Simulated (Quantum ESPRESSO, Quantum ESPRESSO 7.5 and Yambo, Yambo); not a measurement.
## P (buckled honeycomb monolayer): bands and cutoff in G0W0 with Yambo

Aim: raise bands and screening cutoff together for P (buckled honeycomb monolayer) and follow gap.

Program: Quantum ESPRESSO 7.5 and Yambo 5.3.0. Level of theory: PBE and many-body steps on it, plane waves. Results are calculated unless marked as measured.

This is a report of a sequence of runs, with most program output left out.

## (1) The starting structure

The cell holds 2 atoms: 2 P. Cell: a = 3.283 Å, b = 3.283 Å, c = 14.000 Å, α = 90.0°, β = 90.0°, γ = 120.0°. Vacuum lies along c.

As a file:

```cif
data_structure
_symmetry_space_group_name_H-M 'P 1'
_symmetry_Int_Tables_number 1
_cell_length_a 3.2833
_cell_length_b 3.2833
_cell_length_c 14.0000
_cell_angle_alpha 90.000
_cell_angle_beta 90.000
_cell_angle_gamma 120.000
_cell_volume 130.70
loop_
_atom_site_label
_atom_site_type_symbol
_atom_site_fract_x
_atom_site_fract_y
_atom_site_fract_z
_atom_site_occupancy
P1 P 0.33333 0.66667 0.45565 1
P2 P 0.66667 0.33333 0.54435 1
```

The structure was relaxed with PBE. The runs that relaxed it are not among those shown.

## (2) Empty states on the mesh, 12×12×1 mesh, 178 bands

This step: Quantum ESPRESSO 7.5; DFT, PBE, plane waves, norm-conserving pseudopotentials.

The sums over transitions need many empty states on a uniform mesh; this step solves for them.

pw.in

```
&control
  calculation = 'nscf'
  prefix = 'x'
  outdir = 'o'
  pseudo_dir = 'pseudo'
/
&system
  ibrav = 0
  nat = 2
  ntyp = 1
  ecutwfc = 36.0
  nbnd = 178
  force_symmorphic = .true.
/
&electrons
  conv_thr = 1e-9
  electron_maxstep = 80
  diago_full_acc = .true.
  diago_thr_init = 5e-6
/
ATOMIC_SPECIES
  P 30.974 P.upf
CELL_PARAMETERS angstrom
  3.2833266790 -0.0000000003 0.0000000000
  -1.6416633393 2.8434443131 0.0000000000
  0.0000000000 0.0000000000 14.0000000000
ATOMIC_POSITIONS crystal
  P 0.3333333333 0.6666666667 0.4556478465
  P 0.6666666667 0.3333333333 0.5443521535
K_POINTS automatic
  12 12 1 0 0 0
```

Command:

```bash
> OMP_NUM_THREADS=1 mpirun -n 4 pw.x -nk 4 -in pw.in > pw.out
```

The job ended after 31 s (4 MPI ranks of Arm Neoverse V1, shared host; peak memory 0.39 GiB).

Numbers from this step:

- gap: 1.930 eV
- k of the valence top: 0.1667, 0.1667, 0
- k of the conduction bottom: 0, 0.3333, 0
- least direct gap: 2.197 eV
- k points computed: 19
- lowest point of the top converged band, above the valence top: 68.6231 eV

On this mesh the gap is 1.930 eV.

The density comes from a self-consistent run that is not shown.

## (3) Conversion and set-up

This step: Yambo 5.3.0; conversion and set-up on PBE, plane waves, norm-conserving pseudopotentials.

The states are converted to the many-body program's format and the q mesh is built.

Command:

```bash
> (cd o/x.save; p2y > p2y.log; mv SAVE ../..); yambo > setup.log
```

Hardware: 1 MPI rank.

## (4) 40 bands, 95.2 eV

G0W0 replaces the xc potential by the self-energy, built once from these orbitals. Only a window of levels is corrected, while the sums run over the empty bands that the input names.

This step: G0W0 on PBE, plane waves, norm-conserving pseudopotentials.

gw1.in

```
HF_and_locXC
gw0
dyson
ppa
em1d
rim_cut
rim_w
RandQpts= 3000000
RandGvec= 100 RL
CUTGeo= "slab z"
RandGvecW= 9 RL
EXXRLvcs= 36 Ry
VXCRLvcs= 144 Ry
Chimod= "HARTREE"
% BndsRnXp
 1 | 40 |
%
NGsBlkXp= 7 Ry
% LongDrXp
 1 | 1 | 0 |
%
% GbndRnge
 1 | 40 |
%
DysSolver= "n"
ExtendOut
PPAPntXp= 27.21138 eV
% QPkrange
 13 | 13 | 4 | 7 |
 5 | 5 | 4 | 7 |
 1 | 1 | 4 | 7 |
%
```

Command:

```bash
> OMP_NUM_THREADS=1 mpirun -n 4 yambo -F gw1.in -J gw1 -C gw1 > gw1.log
```

Numbers from this step:

* G0W0 gap on the points computed: 3.297 eV
* starting gap on the mesh: 1.930 eV
* k of the valence top: 0, 0, 0
* k of the conduction bottom: 0, 0.3333, 0
* least direct G0W0 gap on the computed points: 3.732 eV
* Z at the valence top: 0.7625
* Z at the conduction bottom: 0.7726

The gap on the mesh goes from 1.93 eV to 3.30 eV, a correction of +1.37 eV.

## (5) 85 bands, 129.3 eV

gw2.in, as its differences from gw1.in of step 4:

```diff
@@ -15,5 +15,5 @@
 % BndsRnXp
- 1 | 40 |
+ 1 | 85 |
 %
-NGsBlkXp= 7 Ry
+NGsBlkXp= 9.5 Ry
 % LongDrXp
@@ -22,3 +22,3 @@
 % GbndRnge
- 1 | 40 |
+ 1 | 85 |
 %
```

Command:

```bash
> OMP_NUM_THREADS=1 mpirun -n 4 yambo -F gw2.in -J gw2 -C gw2 > gw2.log
```

Numbers from this step:

| Property | Result |
| --- | --- |
| G0W0 gap on the points computed | 3.306 eV |
| starting gap on the mesh | 1.930 eV |
| k of the valence top | 0, 0, 0 |
| k of the conduction bottom | 0, 0.3333, 0 |
| least direct G0W0 gap on the computed points | 3.704 eV |
| Z at the valence top | 0.7585 |
| Z at the conduction bottom | 0.7685 |

Against G0W0 in Yambo (12×12×1 mesh, 40 bands, screening to 95.2 eV, Godby-Needs plasmon pole), the gap moves by +0.008 eV.

## (6) 178 bands, 163.3 eV

gw3.in, as its differences from gw2.in of step 5:

```diff
@@ -15,5 +15,5 @@
 % BndsRnXp
- 1 | 85 |
+ 1 | 178 |
 %
-NGsBlkXp= 9.5 Ry
+NGsBlkXp= 12 Ry
 % LongDrXp
@@ -22,3 +22,3 @@
 % GbndRnge
- 1 | 85 |
+ 1 | 178 |
 %
```

Command:

```bash
> OMP_NUM_THREADS=1 mpirun -n 4 yambo -F gw3.in -J gw3 -C gw3 > gw3.log
```

This step gave:

* G0W0 gap on the points computed: 3.341 eV
* starting gap on the mesh: 1.930 eV
* k of the valence top: 0, 0, 0
* k of the conduction bottom: 0, 0.3333, 0
* least direct G0W0 gap on the computed points: 3.684 eV

Against G0W0 in Yambo (12×12×1 mesh, 85 bands, screening to 129.3 eV, Godby-Needs plasmon pole), the gap moves by +0.035 eV.

## (7) The runs together

| run | mesh | bands | screening cutoff (eV) | DFT gap (eV) | gap on the mesh (eV) | direct (eV) |
| --- | --- | --- | --- | --- | --- | --- |
| 40 bands, 95.2 eV | 12×12×1 | 40 | 95.2 | 1.930 | 3.297 | 3.732 |
| 85 bands, 129.3 eV | 12×12×1 | 85 | 129.3 | 1.930 | 3.306 | 3.704 |
| 178 bands, 163.3 eV | 12×12×1 | 178 | 163.3 | 1.930 | 3.341 | 3.684 |

## (8) What came out

- 40 bands, 95.2 eV: 3.297 eV
- 85 bands, 129.3 eV: 3.306 eV
- 178 bands, 163.3 eV: 3.341 eV
- known limits: not at the basis limit

What this shows: From the first rung to the last the gap moves by +0.04 eV. The steps are not yet shrinking, so no limit is drawn. In the G0W0 runs levels were corrected at 3 k points alone, so a gap called «on the mesh» is the least over those, and an edge elsewhere would be missed.

[Paths, hosts, dates, memory and timing lines, banners, echoed tables and standing remarks are left out of the program output.]

[Logs are printed without paths, hosts, clocks, repeated set-up lines and the standing remarks that a program may print on its own settings, such as how far it seeks lower states.]

[Runs of the session that timed out or met a known fault of the program may be left out.]

[Hosts, paths, dates, database ids (printed as entryN), source tags and the programs' standing remarks are cut or masked in the printed files.]
